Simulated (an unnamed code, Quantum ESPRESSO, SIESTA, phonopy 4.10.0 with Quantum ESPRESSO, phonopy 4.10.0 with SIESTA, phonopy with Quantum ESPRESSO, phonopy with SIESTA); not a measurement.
## BeGe (Pm-3m): converging finite-displacement phonons

Aim: how the phonons of BeGe (Pm-3m) from displaced cells move with one setting.

Calculated with Quantum ESPRESSO 7.5; DFT PBE, plane waves, GBRV ultrasoft pseudopotentials (first level).

Most raw output is cut from this account.

The structure was built from a prototype and need not be the compound's stable phase.

## Step 1: Starting point

Symmetry: Pm-3m, No. 221, cubic system. Conventional cell: a = 2.949 Å, b = 2.949 Å, c = 2.949 Å, α = 90.00°, β = 90.00°, γ = 90.00°. Nearest to Be lie 8 Ge at 2.55 Å. Ge has 8 Be at 2.55 Å nearest. Farther neighbours are not listed.

Structure file:

```cif
data_structure
_symmetry_space_group_name_H-M 'P 1'
_symmetry_Int_Tables_number 1
_cell_length_a 2.9491
_cell_length_b 2.9491
_cell_length_c 2.9491
_cell_angle_alpha 90.000
_cell_angle_beta 90.000
_cell_angle_gamma 90.000
_cell_volume 25.65
loop_
_atom_site_label
_atom_site_type_symbol
_atom_site_fract_x
_atom_site_fract_y
_atom_site_fract_z
_atom_site_occupancy
Be1 Be 0.00000 0.00000 0.00000 1
Ge2 Ge 0.50000 0.50000 0.50000 1
```

## Step 2: A probe with smearing

A cheap run with smearing and empty bands tells whether the crystal has a gap, which sets the smearing width and the k meshes later on.

This step: DFT PBE, scalar-relativistic, plane waves, PAW; PAW set soft_1 (unnamed code).

The input, input.yaml:

```yaml
crystal:
  lattice:
    - [2.94914272, 0.0, 0.0]
    - [0.0, 2.94914272, 0.0]
    - [0.0, 0.0, 2.94914272]
  atoms:
    - { symbol: Be, position: [0.0, 0.0, 0.0] }
    - { symbol: Ge, position: [0.5, 0.5, 0.5] }
kpoints:
  mp_grid: { grid: [6, 6, 6] }
hamiltonian:
  xc: pbe
  pseudopotentials: { kind: paw, paw: { folder: soft_1 } }
scf:
  occupations: { method: gaussian, width: 0.1 }
output:
  forces: true
  stress: true
  eigenvalues: true
```

On the command line:

```console
dft run input.yaml --threads 4 --pin off --max-ram 9216MiB --backend cpu --events-out ev --progress --plain --runs-dir out
```

Run time: 0.36 s. Hardware: 4 threads of Arm Neoverse V1, shared host; peak memory 0.26 GiB.

Worked out from the results:

```
pressure          : 7.412 GPa
volume per atom   : 12.83 Å³
gap on the k-mesh : 0 eV
```

No gap opens on this mesh, so smearing is kept; the start stands at 7.4 GPa.

## Step 3: The level's own cell, Quantum ESPRESSO PBE

A level has its own equilibrium cell, which is sought here; levels that aren't relaxed below take the first one's cell. Plane waves with GBRV ultrasoft potentials: the basis doesn't move with the atoms and converges with the cutoff.

This step: DFT PBE, plane waves, GBRV ultrasoft pseudopotentials (Quantum ESPRESSO 7.5).

The input, relax.py:

```python
import os
import numpy as np
from ase.io import read, write
from ase.calculators.espresso import Espresso, EspressoProfile
from ase.constraints import FixSymmetry
from ase.optimize import BFGS
from ase.filters import FrechetCellFilter

def calculator(label):
    return Espresso(profile=EspressoProfile(command='mpirun -n 4 pw.x -nk 4', pseudo_dir=os.path.abspath('pseudo')), directory=label,
                    pseudopotentials={'Be': 'Be.upf', 'Ge': 'Ge.upf'}, kpts=(14, 14, 14),
                    input_data=dict(ecutwfc=61.0, ecutrho=366.0, occupations='smearing', smearing='fd', degauss=0.00735, conv_thr=1e-10,
                                    mixing_beta=0.7, electron_maxstep=200, tprnfor=True, tstress=True))

atoms = read('POSCAR')
atoms.set_constraint(FixSymmetry(atoms, symprec=1e-3))
atoms.calc = calculator('relax')
opt = BFGS(FrechetCellFilter(atoms), trajectory='relax.traj')
if not opt.run(fmax=0.002, steps=80):
    raise RuntimeError('relaxation not converged')
print('cell', atoms.cell.cellpar().round(4), 'volume per atom', round(atoms.get_volume() / len(atoms), 4))
```

The input, POSCAR:

```
Be Ge
 1.0000000000000000
     2.9491427200000002    0.0000000000000000    0.0000000000000000
     0.0000000000000000    2.9491427200000002    0.0000000000000000
     0.0000000000000000    0.0000000000000000    2.9491427200000002
 Be  Ge 
   1   1
Direct
  0.0000000000000000  0.0000000000000000  0.0000000000000000
  0.5000000000000000  0.5000000000000000  0.5000000000000000
```

On the command line:

```console
python relax.py
```

Step by step:

```
step  energy less that of the first step (eV)  volume (Å³)
   1                                   0.0000        25.65
   2                                  -0.0141        25.98
   3                                  -0.0468        27.65
   4                                  -0.0470        27.79
   5                                  -0.0470        27.80
```

```
conventional cell, symmetrised  before  after  change
                         a (Å)   2.949  3.029  +2.7 %
                         b (Å)   2.949  3.029  +2.7 %
                         c (Å)   2.949  3.029  +2.7 %
              volume (Å³/atom)   12.83  13.90  +8.4 %
```

Final coordinates:

```cif
data_structure
_symmetry_space_group_name_H-M 'P 1'
_symmetry_Int_Tables_number 1
_cell_length_a 3.0292
_cell_length_b 3.0292
_cell_length_c 3.0292
_cell_angle_alpha 90.000
_cell_angle_beta 90.000
_cell_angle_gamma 90.000
_cell_volume 27.80
loop_
_atom_site_label
_atom_site_type_symbol
_atom_site_fract_x
_atom_site_fract_y
_atom_site_fract_z
_atom_site_occupancy
Be1 Be 0.00000 0.00000 0.00000 1
Ge2 Ge 0.50000 0.50000 0.50000 1
```

Worked out from the results:

```yaml
volume_per_atom: 13.90 Å³
```

The cutoff is raised for this step, since the stress converges more slowly than the forces and a low one would shrink the cell.

## Step 4: Forces on displaced atoms, Quantum ESPRESSO PBE (own cell)

At the zone centre all cells move alike, so single atoms of the unit cell are moved, by 0.02 Å along the few directions that symmetry leaves unlike. A plane-wave run of another program serves as the yardstick of the series.

The input, forces.py:

```python
import os
import numpy as np
from ase.io import read, write
from ase.calculators.espresso import Espresso, EspressoProfile
from glob import glob

def calculator(label):
    return Espresso(profile=EspressoProfile(command='mpirun -n 4 pw.x -nk 4', pseudo_dir=os.path.abspath('pseudo')), directory=label,
                    pseudopotentials={'Be': 'Be.upf', 'Ge': 'Ge.upf'}, kpts=(14, 14, 14),
                    input_data=dict(ecutwfc=45.0, ecutrho=270.0, occupations='smearing', smearing='fd', degauss=0.00735, conv_thr=1e-10,
                                    mixing_beta=0.7, electron_maxstep=200, tprnfor=True, tstress=False))

forces = []
for name in sorted(glob('POSCAR-*')):
    atoms = read(name, format='vasp')
    atoms.calc = calculator(name.replace('POSCAR', 'disp'))
    forces.append(atoms.get_forces())
    print(name, 'energy', round(atoms.get_potential_energy(), 6), 'eV  largest force', round(float(abs(forces[-1]).max()), 5), 'eV/A', flush=True)
np.save('forces.npy', np.array(forces))
```

The input, POSCAR:

```
Be Ge
 1.0000000000000000
     3.0292337000000020    0.0000000000000000    0.0000000000000000
     0.0000000000000000    3.0292337000000020    0.0000000000000000
     0.0000000000000000    0.0000000000000000    3.0292337000000020
 Be  Ge 
   1   1
Direct
  0.0000000000000000  0.0000000000000000  0.0000000000000000
  0.5000000000000000  0.5000000000000000  0.5000000000000000
```

The input, displace.py:

```python
import phonopy
from phonopy.interface.calculator import read_crystal_structure, write_supercells_with_displacements

cell, info = read_crystal_structure('POSCAR', interface_mode='vasp')
ph = phonopy.Phonopy(cell, supercell_matrix=[1, 1, 1], primitive_matrix='P')
ph.generate_displacements(distance=0.02)
write_supercells_with_displacements('vasp', ph.supercell, ph.supercells_with_displacements)
ph.save('phonopy_disp.yaml')
print(len(ph.supercells_with_displacements), 'displaced supercells of', len(ph.supercell), 'atoms')
```

On the command line:

```console
python displace.py
python forces.py
```

The largest force components lie between 0.016 and 0.017 eV/Å. The forces are taken at 45 Ry, well under the cutoff of the relaxation, so they carry a larger basis error.

## Step 5: Force constants by phonopy, Quantum ESPRESSO PBE (own cell)

Forces over shifts give the constants, symmetry fills in the rest, and the drift of the forces is removed so that the acoustic modes vanish at Γ.

The input, phonons.py:

```python
import numpy as np
import phonopy

ph = phonopy.load('phonopy_disp.yaml', produce_fc=False, is_nac=False)
f = np.load('forces.npy')
ph.forces = f - f.mean(axis=1, keepdims=True)
ph.produce_force_constants()
ph.symmetrize_force_constants()
ph.run_qpoints([[0, 0, 0]])
print('THz', np.round(ph.qpoints.frequencies[0], 3))
ph.set_irreps([0, 0, 0], degeneracy_tolerance=0.05)
ph.show_irreps()
```

On the command line:

```console
python phonons.py
```

Worked out from the results:

```
highest optical zone-centre mode (no LO-TO term) : 168.9 cm⁻¹
lowest optical zone-centre mode                  : 168.9 cm⁻¹
```

No LO-TO term; unit eigenvectors of the mass-weighted matrix. The modes at Γ (shares of kinetic energy by element, %):

| mode | frequency (cm⁻¹) | symmetry | Be % | Ge % |
| --- | --- | --- | --- | --- |
| 1 | 0.0 | T1u | 11 | 89 |
| 2 | 0.0 | T1u | 11 | 89 |
| 3 | 0.0 | T1u | 11 | 89 |
| 4 | 168.9 | T1u | 89 | 11 |
| 5 | 168.9 | T1u | 89 | 11 |
| 6 | 168.9 | T1u | 89 | 11 |

Displacements in mode 4 (168.9 cm⁻¹), the largest set to 1:
```
Be1  0.00  0.00  1.00
Ge2  0.00  0.00 -0.12
```

The lowest optical mode at Γ lies at 169 cm⁻¹.

## Step 6: Forces on displaced atoms, shift 0.02 Å

A small shift can drown in the noise of the forces and a large one picks up anharmonic terms, so the shift is scanned. Strictly confined atomic orbitals (DZP) keep the basis small; forces then carry an error of the basis and a ripple from the real-space grid.

This step: DFT PBE, numerical atomic orbitals (DZP), PseudoDojo norm-conserving pseudopotentials converted to PSML (SIESTA 5.4.2).

The input, forces.py:

```python
import os
import numpy as np
from ase.io import read, write
from ase.units import Rydberg
from ase.calculators.siesta import Siesta
from ase.calculators.siesta.parameters import Species
from glob import glob

def calculator(label):
    return Siesta(label='siesta', directory=label, command='mpirun -n 4 siesta < PREFIX.fdf > PREFIX.out', xc='PBE', basis_set='DZP',
                  energy_shift=0.002 * Rydberg, mesh_cutoff=800 * Rydberg, spin='non-polarized', pseudo_path=os.path.abspath('pseudo'), symlink_pseudos=True,
                  species=[Species(symbol=e, basis_set='DZP', pseudopotential=e + '.psml') for e in ['Be', 'Ge']],
                  fdf_arguments={'kgrid.MonkhorstPack': ['14 0 0 0.0', '0 14 0 0.0', '0 0 14 0.0'], 'SCF.DM.Tolerance': 1e-6, 'MaxSCFIterations': 200, 'SCF.MustConverge': True,
                                 'ElectronicTemperature': '0.1 eV', 'SCF.Mixer.Weight': 0.2, 'SCF.Mixer.History': 8, 'Diag.ParallelOverK': True, 'PAO.Polarization.NonPerturbative': True,
                                 'Grid.CellSampling': ['0.5 0.5 0.0', '0.5 0.0 0.5', '0.0 0.5 0.5']})

forces = []
for name in sorted(glob('POSCAR-*')):
    atoms = read(name, format='vasp')
    atoms.calc = calculator(name.replace('POSCAR', 'disp'))
    forces.append(atoms.get_forces())
    print(name, 'energy', round(atoms.get_potential_energy(), 6), 'eV  largest force', round(float(abs(forces[-1]).max()), 5), 'eV/A', flush=True)
np.save('forces.npy', np.array(forces))
```

POSCAR is that of step 4.

displace.py is that of step 4.

On the command line:

```console
python displace.py
python forces.py
```

The largest force component is 0.052 eV/Å.

## Step 7: Force constants by phonopy, shift 0.02 Å

phonons.py is that of step 5.

On the command line:

```console
python phonons.py
```

The highest optical mode goes from 169 cm⁻¹ in the first run to 297i cm⁻¹ in the same cell. An imaginary mode of 297i cm⁻¹ appears.

## Step 8: Side by side: Quantum ESPRESSO PBE GBRV ultrasoft 45 (own cell) and SIESTA PBE DZP, shift 0.02 A

Both runs label their modes, so like is set beside like.

Numbers from this step:

* root-mean-square difference: 466.2 cm⁻¹
* largest difference: 466.2 cm⁻¹

Optical modes, paired by symmetry label. Frequencies side by side, by row:

```csv
q (reciprocal lattice),mode,Quantum ESPRESSO PBE GBRV ultrasoft 45 (own cell) (cm⁻¹),"SIESTA PBE DZP, shift 0.02 A (cm⁻¹)"
0 0 0,4,168.9,-297.3
0 0 0,5,168.9,-297.3
0 0 0,6,168.9,-297.3
```

The largest difference on the solved modes is 466.2 cm⁻¹, 276 % of the first level's highest frequency, on a mode that goes from 169 to 297i cm⁻¹.

## Step 9: Forces on displaced atoms, shift 0.001 Å

forces.py is that of step 6.

POSCAR is that of step 6.

Changes to displace.py since step 6:

```diff
@@ -5,3 +5,3 @@
 ph = phonopy.Phonopy(cell, supercell_matrix=[1, 1, 1], primitive_matrix='P')
-ph.generate_displacements(distance=0.02)
+ph.generate_displacements(distance=0.001)
 write_supercells_with_displacements('vasp', ph.supercell, ph.supercells_with_displacements)
```

On the command line:

```console
python displace.py
python forces.py
```

The largest force component is 0.0037 eV/Å; forces this small want a tight SCF. The forces don't sum to zero: up to 6.5e-4 eV/Å is left over, a ripple of the grid that the frequencies inherit.

## Step 10: Force constants by phonopy, shift 0.001 Å

phonons.py is that of step 7.

On the command line:

```console
python phonons.py
```

The highest optical mode goes from 169 cm⁻¹ in the first run to 343i cm⁻¹ in the same cell. An imaginary mode of 343i cm⁻¹ appears.

## Step 11: The two compared: Quantum ESPRESSO PBE GBRV ultrasoft 45 (own cell) and SIESTA PBE DZP, shift 0.001 A

Numbers from this step:

| Quantity | Value |
| --- | --- |
| root-mean-square difference | 511.8 cm⁻¹ |
| largest difference | 511.8 cm⁻¹ |

Optical modes, paired by symmetry label. Frequencies side by side, by row:

```csv
q (reciprocal lattice),mode,Quantum ESPRESSO PBE GBRV ultrasoft 45 (own cell) (cm⁻¹),"SIESTA PBE DZP, shift 0.001 A (cm⁻¹)"
0 0 0,4,168.9,-342.9
0 0 0,5,168.9,-342.9
0 0 0,6,168.9,-342.9
```

The largest difference on the solved modes is 511.8 cm⁻¹, 303 % of the first level's highest frequency, on a mode that goes from 169 to 343i cm⁻¹.

## Step 12: Forces on displaced atoms, shift 0.005 Å

forces.py is that of step 9.

POSCAR is that of step 9.

Changes to displace.py since step 9:

```diff
@@ -5,3 +5,3 @@
 ph = phonopy.Phonopy(cell, supercell_matrix=[1, 1, 1], primitive_matrix='P')
-ph.generate_displacements(distance=0.001)
+ph.generate_displacements(distance=0.005)
 write_supercells_with_displacements('vasp', ph.supercell, ph.supercells_with_displacements)
```

On the command line:

```console
python displace.py
python forces.py
```

The largest force component is 0.018 eV/Å.

## Step 13: From forces to phonons, shift 0.005 Å

phonons.py is that of step 10.

On the command line:

```console
python phonons.py
```

The highest optical mode goes from 169 cm⁻¹ in the first run to 348i cm⁻¹ in the same cell. An imaginary mode of 348i cm⁻¹ appears.

## Step 14: Side by side: Quantum ESPRESSO PBE GBRV ultrasoft 45 (own cell) and SIESTA PBE DZP, shift 0.005 A

Worked out from the results:

| Property | Result |
| --- | --- |
| root-mean-square difference | 517.3 cm⁻¹ |
| largest difference | 517.3 cm⁻¹ |

Optical modes, paired by symmetry label. Frequencies side by side, by row:

| q (reciprocal lattice) | mode | Quantum ESPRESSO PBE GBRV ultrasoft 45 (own cell) (cm⁻¹) | SIESTA PBE DZP, shift 0.005 A (cm⁻¹) |
| --- | --- | --- | --- |
| 0 0 0 | 4 | 168.9 | -348.5 |
| 0 0 0 | 5 | 168.9 | -348.5 |
| 0 0 0 | 6 | 168.9 | -348.5 |

The largest difference on the solved modes is 517.3 cm⁻¹, 306 % of the first level's highest frequency, on a mode that goes from 169 to 348i cm⁻¹.

## Step 15: Forces on displaced atoms, shift 0.05 Å

forces.py is that of step 12.

POSCAR is that of step 12.

Changes to displace.py since step 12:

```diff
@@ -5,3 +5,3 @@
 ph = phonopy.Phonopy(cell, supercell_matrix=[1, 1, 1], primitive_matrix='P')
-ph.generate_displacements(distance=0.005)
+ph.generate_displacements(distance=0.05)
 write_supercells_with_displacements('vasp', ph.supercell, ph.supercells_with_displacements)
```

On the command line:

```console
python displace.py
python forces.py
```

The largest force component is 0.041 eV/Å.

## Step 16: Force constants by phonopy, shift 0.05 Å

phonons.py is that of step 13.

On the command line:

```console
python phonons.py
```

The highest optical mode goes from 168.9 cm⁻¹ in the first run to 167.0 cm⁻¹ in the same cell.

## Step 17: Side by side: Quantum ESPRESSO PBE GBRV ultrasoft 45 (own cell) and SIESTA PBE DZP, shift 0.05 A

Modes are paired by rank here, not by symmetry.

Worked out from the results:

```
root-mean-square difference : 1.87 cm⁻¹
largest difference          : 1.87 cm⁻¹
```

Mode numbers are those of the first run; the acoustic modes at Γ are left out. Frequencies side by side, by row:

| q (reciprocal lattice) | mode | Quantum ESPRESSO PBE GBRV ultrasoft 45 (own cell) (cm⁻¹) | SIESTA PBE DZP, shift 0.05 A (cm⁻¹) |
| --- | --- | --- | --- |
| 0 0 0 | 4 | 168.9 | 167 |
| 0 0 0 | 5 | 168.9 | 167 |
| 0 0 0 | 6 | 168.9 | 167 |

The largest difference on the solved modes is 1.87 cm⁻¹, 1.1 % of the first level's highest frequency.

## Step 18: Displaced cells, shift 0.1 Å

forces.py is that of step 15.

POSCAR is that of step 15.

Changes to displace.py since step 15:

```diff
@@ -5,3 +5,3 @@
 ph = phonopy.Phonopy(cell, supercell_matrix=[1, 1, 1], primitive_matrix='P')
-ph.generate_displacements(distance=0.05)
+ph.generate_displacements(distance=0.1)
 write_supercells_with_displacements('vasp', ph.supercell, ph.supercells_with_displacements)
```

On the command line:

```console
python displace.py
python forces.py
```

The largest force component is 0.21 eV/Å.

## Step 19: Force constants by phonopy, shift 0.1 Å

phonons.py is that of step 16.

On the command line:

```console
python phonons.py
```

The highest optical mode goes from 169 cm⁻¹ in the first run to 265 cm⁻¹ in the same cell.

## Step 20: Side by side: Quantum ESPRESSO PBE GBRV ultrasoft 45 (own cell) and SIESTA PBE DZP, shift 0.1 A

Numbers from this step:

| Quantity | Value |
| --- | --- |
| root-mean-square difference | 96.34 cm⁻¹ |
| largest difference | 96.34 cm⁻¹ |

Optical modes, paired by symmetry label. Frequencies side by side, by row:

| q (reciprocal lattice) | mode | Quantum ESPRESSO PBE GBRV ultrasoft 45 (own cell) (cm⁻¹) | SIESTA PBE DZP, shift 0.1 A (cm⁻¹) |
| --- | --- | --- | --- |
| 0 0 0 | 4 | 168.9 | 265.2 |
| 0 0 0 | 5 | 168.9 | 265.2 |
| 0 0 0 | 6 | 168.9 | 265.2 |

The largest difference on the solved modes is 96.3 cm⁻¹, 57 % of the first level's highest frequency, on a mode that goes from 169 to 265 cm⁻¹.

(Continued in part 2 of 2.)

[Host names and launcher messages were left out of these logs when they were recorded.]

[Logs are printed without paths, hosts, clocks, repeated set-up lines and the standing remarks that a program may print on its own settings, such as how far it seeks lower states.]

[Hosts, paths, dates, database ids (printed as entryN), source tags and the programs' standing remarks are cut or masked in the printed files.]
